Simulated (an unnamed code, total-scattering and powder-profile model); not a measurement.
# Cell from a noisy scan: B2MoRu2N2

Simulated profile: kinematic lines, pseudo-Voigt shape with a Gaussian part from the instrument and a Lorentzian part 0.9λ/(D cos θ) + 4ε tan θ from the sample; no absorption or asymmetry.

Set-up: Cu Kα1+Kα2 X-rays, λ = 1.5406 Å (Kα1); 5° to 60° in steps of 0.01°; instrument width H² = U tan²θ + V tan θ + W with U = 0.024, V = -0.00653, W = 0.00712 deg²; strongest peak 30000 counts, Poisson noise, background 2 % of it at low angle. The phase is pure B2MoRu2N2. The structure is made up (other elements in a known structure type) and was relaxed with DFT (PBEsol) in that symmetry; it need not be stable. Peaks picked from the smoothed scan:

```
2θ (°)  height  FWHM (°)
12.591    45.9     0.144
24.968    68.3     0.172
25.334    34.5     0.137
30.849     5.7     0.187
35.364     0.7     0.188
38.404    12.0     0.204
39.868    63.0     0.182
40.321   100.0     0.219
42.759     7.3     0.221
44.749    95.8     0.230
47.830     3.9     0.242
49.418    24.7     0.249
50.320     1.1     0.169
51.215     1.6     0.225
51.950     1.8     0.354
56.319     4.5     0.279
58.172    18.7     0.282
```

Picked widths are read at half the prominence, so those of peaks with close neighbours or at the end of the range are artefacts. Each line has a Kα2 partner, which isn't picked apart here.

**Task.** Index the well-separated peaks and refine the cell.

On orthorhombic axes (1/d² = h²/a² + k²/b² + l²/c²) the peaks free of neighbours at other d are 12.591° = 002, 30.849° = 013, 38.404° = 006, 39.868° = 103, 40.321° = 015, 42.759° = 110, 44.749° = 112, 47.830° = 105, 49.418° = 020, 56.319° = 024, 58.172° = 107. Least squares on the picked positions gives a = 2.5792 Å, b = 3.6858 Å, c = 14.0543 Å, r.m.s. 0.0056° in 2θ. The other picked peaks are weak, overlap or lie at the end of the range, and are left out of the fit. Where Kα1 and Kα2 aren't resolved the maximum lies above the Kα1 position, which biases the cell low.

The simulation used a = 2.5798 Å, b = 3.6860 Å, c = 14.0585 Å in Immm, with crystallites of 100 nm and microstrain 0.0002; 18 lines above 0.2 % of the strongest lie in the range and 17 maxima were picked. The fitted edges miss the true ones by up to 0.0043 Å.

All indices obey h+k+l=2n, so the lattice is body-centred (I). The space group sets no further condition on zones or rows. Absences alone leave I222, I2_12_12_1, I2mm, Im2m, Imm2 and Immm; intensities must choose among them.

Cost of the run (unnamed code, cell relaxation, PBEsol, B2MoRu2N2, 7 atoms, k-mesh 12×12×12, cutoff 420 eV): 2.2 min of wall time on 4 threads of Arm Neoverse V1, shared host.

[Logs are printed without paths, hosts, clocks, repeated set-up lines and the standing remarks that a program may print on its own settings, such as how far it seeks lower states.]

[A formula made up here can match a known compound.]
